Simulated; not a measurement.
# Is the response still linear at 0.3 V/Å? 2H-WSTe bilayer, 2H (AA')

The dipole of a slab grows in proportion to a weak field along its normal. Does the weak-field slope carry to a strong field?

How it was computed: unnamed code, plane waves with PAW datasets (the program's set soft_2), PBE-D3(BJ); atoms held at their relaxed places, 18 Å of vacuum, dipole correction, cell area 9.57 Å², 18×18 k-points, smearing 0.02585 eV. Without field the slab has a gap of 0.11 eV.

| run | field (V/Å) | dipole (e·Å) |
| --- | --- | --- |
| run 1 | −0.10 | −0.19883 |
| run 2 | 0.00 | −0.13609 |
| run 3 | 0.10 | −0.07228 |
| run 4 | 0.30 | ? |

Q: Estimate the withheld value from the rows shown.

A least-squares line through the 3 rows shown has slope 0.632750 and intercept −0.135733; no row lies more than 0.00036 e·Å off it. A perfect conductor with that slope would be 180.95 × 0.63275 / 9.57 = 11.96 Å thick. At 0.30 it gives 0.632750 × 0.30 + (−0.135733) = 0.05409 e·Å, beyond the rows fitted. Rounding and scatter of the rows alone allow about ±0.00107 e·Å there.

The run itself gives 0.05731 e·Å: a miss of +0.00322 e·Å. That is 1.7 % of the induced dipole, a small departure from the straight line; meanwhile the gap has gone from 0.11 eV to under 0.05 eV.

Caveats: Ions are held, so this is the electronic response. Of the series that stay linear within 1 %, this collection keeps about one in seven, and it keeps all that bend. In the strongest field, at least, the program warns that the far vacuum lies low against the Fermi level, so charge may spill into it, by an amount that depends on the cell's height. With a small gap or none the response hangs on mesh and smearing, which were not varied here. Spin-orbit coupling is left out, which changes the bands of elements this heavy.

Wall times in the study that this comes from, which may hold more runs than are used here (PBE-D3(BJ), TeWS, 6 atoms, cutoff 420 eV), all on 4 threads of AMD EPYC (Zen 3), shared host:

| run | k-mesh | runs | wall time |
| --- | --- | --- | --- |
| cell relaxation | 12×12×1 | 1 | 3.5 min |
| SCF, bands and DOS | 18×18×1 | 1 | 40 s |
| SCF and bands | 18×18×1 | 4 | 46 to 49 s each |
